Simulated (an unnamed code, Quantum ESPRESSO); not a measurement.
# Nb(110), 5 layers, one monolayer of H on top sites: vacuum level and surface dipole, part 3 of 6

Aim: the work function of each face of Nb(110), 5 layers, one monolayer of H on top sites, and how it moves with functional, pseudopotentials and boundary condition.

Quantum ESPRESSO 7.5; plane-wave DFT, PBE, GBRV ultrasoft pseudopotentials; geometry and cross-check by the unnamed code with PAW datasets.

So far. Step 4 (Potential by pp.x): The vacuum is flat to 0.8 meV/Å, so its level is well defined. Inside the slab the curve depends on the local part of the pseudopotentials; only the vacuum level has a meaning of its own. Step 5 (Planar and running averages): Where the running mean is not flat inside, average.x's window, rounded to the grid, doesn't match the spacings there.

### Step 6. Density by pp.x

plot_num = 0 writes the valence density.

Input file rho.in:

```
&inputpp
  prefix = 'scf'
  outdir = './out'
  filplot = 'rho.dat'
  plot_num = 0
/
```

Started as:

```sh
OMP_NUM_THREADS=1 mpirun -n 4 pp.x -in rho.in > rho.out
```

Log:

```text
[banner, memory and clock lines left out]
Program POST-PROC v.7.5 starts

          URL

     ./out/scf.save/

     IMPORTANT: XC functional enforced from input :
     Exchange-correlation= PBE
                           (   1   4   3   4   0   0   0)
     Any further DFT definition will be discarded
     Please, verify this is what you really want

     Check: negative core charge=   -0.000001

     negative rho (up, down):  3.988E-03 0.000E+00

     Adding external electric field

     Computed dipole along edir(3) :
        Dipole               -0.1706 Ry au,         -0.4336 Debye
        Dipole field         -0.0015 Ry au,

        Potential amp.        0.1497 Ry
        Total length         51.4014 bohr

     Calling punch_plot, plot_num =   0
     Writing data to file  rho.dat
     Message from routine chdens:
     namelist plot not found or invalid, exiting
```

This step gave:

- electrons by integration: 66.00 e

The valence density, planar mean oscillates, so the rows of the table below give means over windows of 2.33 Å about each position, cut where the curve ends. Its maxima inside the range that stand out by 2 % of the span (Å: e/Å³): 8.3: 1.23, 10.6: 1.22, 12.9: 1.22, 15.3: 1.22, 17.7: 1.24. Its minima: 9.4: 0.262, 11.8: 0.258, 14.1: 0.261, 16.4: 0.232.

Mean over planes. Table of valence density, planar mean by z; means over each step:

```csv
z (Å),"valence density, planar mean (e/Å³)"
3.50,1.0e-4
5.83,0.0158
8.16,0.692
10.48,0.724
12.82,0.724
15.14,0.721
17.48,0.701
19.80,0.1000
22.13,4.5e-4
24.46,0
```

Valence density in the ca plane at fractional y = 0.000, with atoms of Nb and H within 0.2 Å of it. It is the smooth field of the valence electrons, not physical close to the nuclei.

Ten steps, logarithmic in the rise over the least value, from '0' (0.0 e/Å³) to '9' (4.2 e/Å³), each cell a mean:
```
33446999964433334699997566310000000000000000
44445799754444334579975444210000000000000000
44444566544444433456643322100000000000000000
54434444444444433344433211000000000000000000
44444455444444433445543221100000000000000000
44444688644444433468864333210000000000000000
44446999954443334699996555310000000000000000
33447999964343334699997677420000000000000000
```
Columns run along c (16.0 Å, from fractional 0.38 to 0.94 of the cell), rows up along a (2.9 Å). Atoms in or near the plane, at fractional coordinates: Nb at (0.46, 0.00), Nb at (0.63, 0.00), H at (0.69, 0.00).

The density integrates to 66.000 electrons, as the 66 of the input ask.

### Step 7. Projections on atomic orbitals

Projections on atomic orbitals tell which layers and orbitals hold the states near the zero of energy.

Input file pdos.in:

```
&projwfc
  prefix = 'scf'
  outdir = './out'
  filpdos = 'pdos'
  Emin = -3.723
  Emax = 8.277
  DeltaE = 0.1
  ngauss = 0
  degauss = 0.01
/
```

Started as:

```sh
OMP_NUM_THREADS=1 mpirun -n 4 projwfc.x -in pdos.in > pdos.out
```

Log:

```text
[banner, memory and clock lines left out]
Program PROJWFC v.7.5 starts

          URL

     ./out/scf.save/

     IMPORTANT: XC functional enforced from input :
     Exchange-correlation= PBE
                           (   1   4   3   4   0   0   0)
     Any further DFT definition will be discarded
     Please, verify this is what you really want

     Check: negative core charge=   -0.000001

     negative rho (up, down):  3.988E-03 0.000E+00

     Adding external electric field

     Computed dipole along edir(3) :
        Dipole               -0.1706 Ry au,         -0.4336 Debye
        Dipole field         -0.0015 Ry au,

        Potential amp.        0.1497 Ry
        Total length         51.4014 bohr

     Gaussian broadening (read from input): ngauss,degauss=   0    0.010000

     Calling projwave ....
     one sub-group per band group will be used

     linear algebra parallelized on   4 procs

  Problem Sizes
  natomwfc =           66
  nx       =           33
  nbnd     =           40
  nkstot   =           52
  npwx     =         1618
  nkb      =           92

     Atomic states used for projection
     (read from pseudopotential files):

     state #   1: atom   1 (Nb ), wfc  1 (l=0 m= 1)
     state #   2: atom   1 (Nb ), wfc  2 (l=1 m= 1)
     state #   3: atom   1 (Nb ), wfc  2 (l=1 m= 2)
     state #   4: atom   1 (Nb ), wfc  2 (l=1 m= 3)
     state #   5: atom   1 (Nb ), wfc  3 (l=2 m= 1)
     state #   6: atom   1 (Nb ), wfc  3 (l=2 m= 2)
     state #   7: atom   1 (Nb ), wfc  3 (l=2 m= 3)
     state #   8: atom   1 (Nb ), wfc  3 (l=2 m= 4)
     state #   9: atom   1 (Nb ), wfc  3 (l=2 m= 5)
     state #  10: atom   1 (Nb ), wfc  4 (l=0 m= 1)
     state #  11: atom   1 (Nb ), wfc  5 (l=1 m= 1)
     state #  12: atom   1 (Nb ), wfc  5 (l=1 m= 2)
     state #  13: atom   1 (Nb ), wfc  5 (l=1 m= 3)
     state #  14: atom   2 (Nb ), wfc  1 (l=0 m= 1)
     state #  15: atom   2 (Nb ), wfc  2 (l=1 m= 1)
     state #  16: atom   2 (Nb ), wfc  2 (l=1 m= 2)
     state #  17: atom   2 (Nb ), wfc  2 (l=1 m= 3)
     state #  18: atom   2 (Nb ), wfc  3 (l=2 m= 1)
     state #  19: atom   2 (Nb ), wfc  3 (l=2 m= 2)
     state #  20: atom   2 (Nb ), wfc  3 (l=2 m= 3)
     state #  21: atom   2 (Nb ), wfc  3 (l=2 m= 4)
     state #  22: atom   2 (Nb ), wfc  3 (l=2 m= 5)
     state #  23: atom   2 (Nb ), wfc  4 (l=0 m= 1)
     state #  24: atom   2 (Nb ), wfc  5 (l=1 m= 1)
     state #  25: atom   2 (Nb ), wfc  5 (l=1 m= 2)
     state #  26: atom   2 (Nb ), wfc  5 (l=1 m= 3)
     state #  27: atom   3 (Nb ), wfc  1 (l=0 m= 1)
     state #  28: atom   3 (Nb ), wfc  2 (l=1 m= 1)
     state #  29: atom   3 (Nb ), wfc  2 (l=1 m= 2)
     state #  30: atom   3 (Nb ), wfc  2 (l=1 m= 3)
     state #  31: atom   3 (Nb ), wfc  3 (l=2 m= 1)
     state #  32: atom   3 (Nb ), wfc  3 (l=2 m= 2)
     state #  33: atom   3 (Nb ), wfc  3 (l=2 m= 3)
     state #  34: atom   3 (Nb ), wfc  3 (l=2 m= 4)
     state #  35: atom   3 (Nb ), wfc  3 (l=2 m= 5)
     state #  36: atom   3 (Nb ), wfc  4 (l=0 m= 1)
     state #  37: atom   3 (Nb ), wfc  5 (l=1 m= 1)
     state #  38: atom   3 (Nb ), wfc  5 (l=1 m= 2)
     state #  39: atom   3 (Nb ), wfc  5 (l=1 m= 3)
     state #  40: atom   4 (Nb ), wfc  1 (l=0 m= 1)
     state #  41: atom   4 (Nb ), wfc  2 (l=1 m= 1)
     state #  42: atom   4 (Nb ), wfc  2 (l=1 m= 2)
     state #  43: atom   4 (Nb ), wfc  2 (l=1 m= 3)
     state #  44: atom   4 (Nb ), wfc  3 (l=2 m= 1)
     state #  45: atom   4 (Nb ), wfc  3 (l=2 m= 2)
     state #  46: atom   4 (Nb ), wfc  3 (l=2 m= 3)
     state #  47: atom   4 (Nb ), wfc  3 (l=2 m= 4)
     state #  48: atom   4 (Nb ), wfc  3 (l=2 m= 5)
     state #  49: atom   4 (Nb ), wfc  4 (l=0 m= 1)
     state #  50: atom   4 (Nb ), wfc  5 (l=1 m= 1)
     state #  51: atom   4 (Nb ), wfc  5 (l=1 m= 2)
     state #  52: atom   4 (Nb ), wfc  5 (l=1 m= 3)
     state #  53: atom   5 (Nb ), wfc  1 (l=0 m= 1)
     state #  54: atom   5 (Nb ), wfc  2 (l=1 m= 1)
     state #  55: atom   5 (Nb ), wfc  2 (l=1 m= 2)
     state #  56: atom   5 (Nb ), wfc  2 (l=1 m= 3)
     state #  57: atom   5 (Nb ), wfc  3 (l=2 m= 1)
     state #  58: atom   5 (Nb ), wfc  3 (l=2 m= 2)
     state #  59: atom   5 (Nb ), wfc  3 (l=2 m= 3)
     state #  60: atom   5 (Nb ), wfc  3 (l=2 m= 4)
     state #  61: atom   5 (Nb ), wfc  3 (l=2 m= 5)
     state #  62: atom   5 (Nb ), wfc  4 (l=0 m= 1)
     state #  63: atom   5 (Nb ), wfc  5 (l=1 m= 1)
     state #  64: atom   5 (Nb ), wfc  5 (l=1 m= 2)
     state #  65: atom   5 (Nb ), wfc  5 (l=1 m= 3)
     state #  66: atom   6 (H  ), wfc  1 (l=0 m= 1)

[... projections of each state ...]
Lowdin Charges:

     Atom #   1: total charge =  12.9868, s =  2.2617,
     Atom #   1: total charge =  12.9868, p =  6.6123, pz=  2.1653, px=  2.2099, py=  2.2370,
     Atom #   1: total charge =  12.9868, d =  4.1129, dz2=  0.7830, dxz=  0.7578, dyz=  0.8331, dx2-y2=  0.8087, dxy=  0.9303,
     Atom #   2: total charge =  12.9891, s =  2.1842,
     Atom #   2: total charge =  12.9891, p =  6.7167, pz=  2.2410, px=  2.2346, py=  2.2411,
     Atom #   2: total charge =  12.9891, d =  4.0882, dz2=  0.8156, dxz=  0.7133, dyz=  0.9047, dx2-y2=  0.7684, dxy=  0.8862,
     Atom #   3: total charge =  12.9946, s =  2.1794,
     Atom #   3: total charge =  12.9946, p =  6.7014, pz=  2.2347, px=  2.2394, py=  2.2273,
     Atom #   3: total charge =  12.9946, d =  4.1138, dz2=  0.8256, dxz=  0.7323, dyz=  0.8929, dx2-y2=  0.7836, dxy=  0.8793,
     Atom #   4: total charge =  13.0073, s =  2.1851,
     Atom #   4: total charge =  13.0073, p =  6.6948, pz=  2.2502, px=  2.2257, py=  2.2189,
     Atom #   4: total charge =  13.0073, d =  4.1274, dz2=  0.8287, dxz=  0.7264, dyz=  0.8821, dx2-y2=  0.7915, dxy=  0.8986,
     Atom #   5: total charge =  13.0326, s =  2.2841,
     Atom #   5: total charge =  13.0326, p =  6.6616, pz=  2.2308, px=  2.2061, py=  2.2246,
     Atom #   5: total charge =  13.0326, d =  4.0869, dz2=  1.0851, dxz=  0.6514, dyz=  0.6452, dx2-y2=  0.7889, dxy=  0.9163,
     Atom #   6: total charge =   0.9234, s =  0.9234,
     Atom #   6: total charge =   0.9234, p =  0.0000, pz=  0.0000, px=  0.0000, py=  0.0000,
     Atom #   6: total charge =   0.9234, d =  0.0000, dz2=  0.0000, dxz=  0.0000, dyz=  0.0000, dx2-y2=  0.0000, dxy=  0.0000,
     Spilling Parameter:   0.0010
```

Numbers from this step:

| Property | Result |
| --- | --- |
| spilling of the projection | 0.001 |

Projected DOS an atom over height of the atomic layer and energy from the Fermi level. Columns are the atomic layers from the bottom up.

Values in states/eV, 22 rows by 6 columns, each cell a mean:
```
1.15 0.49 0.39 0.42 0.91 0.04
1.06 0.45 0.42 0.58 1.24 0.08
1.30 0.82 1.00 1.07 1.35 0.11
1.92 1.56 1.60 1.71 1.44 0.12
1.91 1.09 1.32 1.46 1.39 0.24
1.56 1.29 1.50 1.43 1.25 0.24
1.96 2.17 1.98 1.62 1.70 0.21
0.71 0.70 0.73 0.65 1.44 0.28
1.14 1.22 1.07 1.17 1.62 0.36
1.32 1.66 1.41 1.65 1.53 0.33
0.70 1.08 1.08 1.08 0.77 0.16
0.39 0.68 0.76 0.69 0.44 0.08
0.17 0.19 0.19 0.20 0.21 0.04
0.07 0.10 0.09 0.11 0.10 0.02
0.08 0.12 0.12 0.13 0.12 0.02
0.03 0.05 0.07 0.07 0.04 0.01
0.01 0.02 0.03 0.02 0.01 0.00
0.00 0.00 0.00 0.00 0.00 0.00
0.00 0.00 0.00 0.00 0.00 0.00
0.00 0.00 0.00 0.00 0.00 0.00
0.00 0.00 0.00 0.00 0.00 0.00
0.00 0.00 0.00 0.00 0.00 0.00
```
Columns: height of the atomic layer (Å) from 8.3 to 19.5 (not evenly spaced); rows upwards: energy from the Fermi level (eV) from -8.00 to 1.30.

The atomic orbitals miss 0.1 % of the occupied states; for empty states the projections can miss much more.

### Step 8. Self-consistent run: open boundaries by the effective screening medium

The effective screening medium with bc1 puts vacuum on both sides and removes the images along the normal. The slab must sit about z = 0, symmetry is kept, and the .esm1 file holds the planar potential.

Input file esm.in:

```
&control
  prefix = 'esm'
  outdir = './out'
  pseudo_dir = './pseudo'
  calculation = 'scf'
  tprnfor = .true.
/
&system
  ibrav = 0
  nat = 6
  ntyp = 2
  ecutwfc = 40
  ecutrho = 200
  occupations = 'smearing'
  smearing = 'mv'
  degauss = 0.02
  assume_isolated = 'esm'
  esm_bc = 'bc1'
/
&electrons
  conv_thr = 1e-07
  mixing_beta = 0.4
  electron_maxstep = 120
  mixing_mode = 'local-TF'
/
ATOMIC_SPECIES
  Nb  92.9064  nb_pbe_v1.uspp.F.UPF
  H   1.0080  h_pbe_v1.4.uspp.F.UPF
CELL_PARAMETERS angstrom
  2.33345237790000 -1.65000000000000 0.00000000000000
  2.33345237790000 1.65000000000000 0.00000000000000
  0.00000000000000 0.00000000000000 28.33380951170000
ATOMIC_POSITIONS crystal
  Nb  0.000000000000 0.000000000000 -0.198180559949
  Nb  0.500000000000 0.500000000000 -0.115824801249
  Nb  0.000000000000 0.000000000000 -0.033469042649
  Nb  0.500000000000 0.500000000000 0.048627910443
  Nb  -0.000000000000 -0.000000000000 0.134559615720
  H   -0.000000000000 -0.000000000000 0.198180559949
K_POINTS automatic
  10 10 1 0 0 0
```

Started as:

```sh
OMP_NUM_THREADS=1 mpirun -n 4 pw.x -nk 4 -in esm.in > esm.out
```

Log:

```text
[banner, memory and clock lines left out]
Program PWSCF v.7.5 starts
[citation notice left out]

[...]
Message from routine setup:
[...]
bravais-lattice index     =            0
     lattice parameter (alat)  =       5.4006  a.u.
     unit-cell volume          =    1472.3615 (a.u.)^3
     number of atoms/cell      =            6
     number of atomic types    =            2
     number of electrons       =        66.00
     number of Kohn-Sham states=           40
     kinetic-energy cutoff     =      40.0000  Ry
     charge density cutoff     =     200.0000  Ry
     scf convergence threshold =      1.0E-07
     mixing beta               =       0.4000
     number of iterations used =            8  local-TF  mixing
     Exchange-correlation=  SLA  PW   PBX  PBC
                           (   1   4   3   4   0   0   0)

     Effective Screening Medium Method
     Boundary Conditions: Vacuum-Slab-Vacuum
     total charge in unit cell        =   0.0000
     grid points for fit at edges     =        4

[...]
PseudoPot. # 1 for Nb read from file:
     ./pseudo/nb_pbe_v1.uspp.F.UPF
     Pseudo is Ultrasoft + core correction, Zval = 13.0
     Generated by new atomic code, or converted to UPF format
     Using radial grid of  887 points,  6 beta functions with:
                l(1) =   0
                l(2) =   0
                l(3) =   1
                l(4) =   1
                l(5) =   2
                l(6) =   2
     Q(r) pseudized with  6 coefficients,  rinner =    1.000   1.000   1.000
                                                       1.000   1.000

     PseudoPot. # 2 for H  read from file:
     ./pseudo/h_pbe_v1.4.uspp.F.UPF
     Pseudo is Ultrasoft, Zval =  1.0
     Generated by new atomic code, or converted to UPF format
     Using radial grid of  615 points,  2 beta functions with:
                l(1) =   0
                l(2) =   0
     Q(r) pseudized with  8 coefficients,  rinner =    0.700

     atomic species   valence    mass     pseudopotential
     Nb               13.00    92.90640     Nb( 1.00)
     H                 1.00     1.00800     H ( 1.00)

      4 Sym. Ops. (no inversion) found

[...]
number of k points=    31  Marzari-Vanderbilt smearing, width (Ry)=  0.0200
[...]
Dense  grid:    70217 G-vectors     FFT dimensions: (  25,  25, 243)

     Smooth grid:    50303 G-vectors     FFT dimensions: (  24,  24, 216)

     Check: negative core charge=   -0.000001

     Initial potential from superposition of free atoms

     starting charge      65.9863, renormalised to      66.0000

     negative rho (up, down):  3.687E-03 0.000E+00
     Starting wfcs are   66 randomized atomic wfcs

     Self-consistent Calculation

     iteration #  1     ecut=    40.00 Ry     beta= 0.40
     Davidson diagonalization with overlap
     ethr =  1.00E-02,  avg # of iterations =  1.3

     negative rho (up, down):  3.500E-03 0.000E+00

     total energy              =    -590.55213498 Ry
     estimated scf accuracy    <       4.03961677 Ry

     iteration #  2     ecut=    40.00 Ry     beta= 0.40
[...]
negative rho (up, down):  5.041E-03 0.000E+00

[...]
total energy              =    -590.54282393 Ry
     estimated scf accuracy    <       0.70610526 Ry

     iteration #  3     ecut=    40.00 Ry     beta= 0.40
[...]
negative rho (up, down):  4.368E-03 0.000E+00

[...]
total energy              =    -590.56904149 Ry
     estimated scf accuracy    <       0.18030444 Ry

     iteration #  4     ecut=    40.00 Ry     beta= 0.40
[...]
negative rho (up, down):  3.168E-03 0.000E+00

[...]
total energy              =    -590.61876344 Ry
     estimated scf accuracy    <       0.13258809 Ry

     iteration #  5     ecut=    40.00 Ry     beta= 0.40
[...]
negative rho (up, down):  3.322E-03 0.000E+00

[...]
total energy              =    -590.62869292 Ry
     estimated scf accuracy    <       0.08183718 Ry

     iteration #  6     ecut=    40.00 Ry     beta= 0.40
[...]
negative rho (up, down):  2.164E-03 0.000E+00

[...]
total energy              =    -590.63367234 Ry
     estimated scf accuracy    <       0.08613001 Ry

[...]
iteration # 38     ecut=    40.00 Ry     beta= 0.40
[...]
c_bands:  1 eigenvalues not converged
[...]
negative rho (up, down):  3.945E-03 0.000E+00

[...]
total energy              =    -590.63823427 Ry
     estimated scf accuracy    <       0.00000091 Ry

     iteration # 39     ecut=    40.00 Ry     beta= 0.40
[...]
negative rho (up, down):  3.966E-03 0.000E+00

[...]
total energy              =    -590.63818199 Ry
     estimated scf accuracy    <       0.00000097 Ry

     iteration # 40     ecut=    40.00 Ry     beta= 0.40
[...]
negative rho (up, down):  3.991E-03 0.000E+00

[...]
total energy              =    -590.63813739 Ry
     estimated scf accuracy    <       0.00000025 Ry

     iteration # 41     ecut=    40.00 Ry     beta= 0.40
[...]
negative rho (up, down):  3.992E-03 0.000E+00

[...]
End of self-consistent calculation

          k = 0.0000 0.0000 0.0000 (  6353 PWs)   bands (ev):

   -60.2772 -60.2163 -60.0496 -59.9832 -59.8670 -36.7332 -36.5454 -36.2429
   -35.9175 -35.9060 -35.8998 -35.7300 -35.6435 -35.6382 -35.5970 -35.5409
   -35.4332 -35.4217 -35.4198 -35.3635 -11.3683 -10.6995  -9.8193  -9.3522
    -9.2894  -8.6073  -7.2641  -6.9724  -6.5553  -6.0645  -6.0606  -5.6665
    -5.5513  -5.4264  -5.1125  -5.0327  -4.1564  -4.0488  -3.0743  -3.0257

          k = 0.0612 0.0866 0.0000 (  6350 PWs)   bands (ev):

   -60.2644 -60.2037 -60.0349 -59.9723 -59.8595 -36.7012 -36.5299 -36.2558
   -36.0036 -35.9491 -35.9036 -35.7573 -35.6991 -35.6842 -35.6641 -35.5186
   -35.5054 -35.4643 -35.4542 -35.3990 -11.0751 -10.4331  -9.5569  -9.0639
    -8.9929  -8.4718  -7.1952  -6.9206  -6.5146  -6.1873  -6.0415  -5.8866
    -5.6526  -5.4930  -5.3009  -4.9728  -4.6295  -4.0071  -3.2489  -3.1924

[...]
the Fermi energy is    -5.6641 ev

!    total energy              =    -590.63811203 Ry
     estimated scf accuracy    <       0.00000008 Ry
     smearing contrib. (-TS)   =       0.00035697 Ry
     internal energy E=F+TS    =    -590.63846901 Ry

     The total energy is F=E-TS. E is the sum of the following terms:
     one-electron contribution =   14778.68877256 Ry
     hartree contribution      =   -7411.09642622 Ry
     xc contribution           =     -92.63185158 Ry
     ewald contribution        =   -7865.59896377 Ry

     convergence has been achieved in  41 iterations

     negative rho (up, down):  3.992E-03 0.000E+00

     Forces acting on atoms (cartesian axes, Ry/au):

     atom    1 type  1   force =     0.00000000    0.00000000    0.01436228
     atom    2 type  1   force =     0.00000000    0.00000000   -0.01817700
     atom    3 type  1   force =     0.00000000    0.00000000    0.00598154
     atom    4 type  1   force =     0.00000000    0.00000000   -0.00168155
     atom    5 type  1   force =     0.00000000    0.00000000    0.00042226
     atom    6 type  2   force =     0.00000000    0.00000000   -0.00029072

     Total force =     0.023991     Total SCF correction =     0.002189

[...]
```

Numbers from this step:

| Item | Value |
| --- | --- |
| free energy | -8036.0409 eV |
| Fermi energy | -5.664 eV |
| vacuum line at the lower end of the cell, over the Fermi level | 4.591 eV |
| vacuum line at the upper end of the cell, over the Fermi level | 6.738 eV |

The potential energy, planar mean oscillates, so the rows of the table below give means over windows of 2.33 Å about each position, cut where the curve ends. Its maxima inside the range that stand out by 2 % of the span (Å: eV): -4.4: -1.12, -2.1: -1.19, 0.2: -1.18, 2.6: -0.568. Its minima: -5.6: -31.2, -3.3: -31.1, -0.9: -31.0, 1.4: -31.1, 3.9: -31.2.

Electrostatic potential energy of an electron; zero at the Fermi level. Potential energy, planar mean against z; means over each step:

```csv
z (Å),"potential energy, planar mean (eV)"
-12.95,4.59
-10.62,4.59
-8.29,4.18
-5.96,-13.4
-3.62,-13.8
-1.29,-13.9
1.04,-13.9
3.37,-13.7
5.70,3.30
8.02,6.72
10.36,6.74
12.69,6.74
```

The vacuum levels are read from the outermost 0.7 Å of the cell on either side.

The run needed 41 iterations to bring the estimated error under 1e-07 Ry; the largest force on any atom, held or free, is 0.47 eV/Å.

The upper level is 6.738 eV against 6.725 eV from the periodic run.

[end of part 3 of 6]

[Logs are printed without paths, hosts, clocks, repeated set-up lines and the standing remarks that a program may print on its own settings, such as how far it seeks lower states.]

[Hosts, paths, dates, database ids (printed as entryN), source tags and the programs' standing remarks are cut or masked in the printed files.]

[Maps of the electrostatic potential energy from the unnamed code leave out the sawtooth potential of an applied field or a dipole correction, so their vacuum need not be flat; planar profiles and work functions include it.]
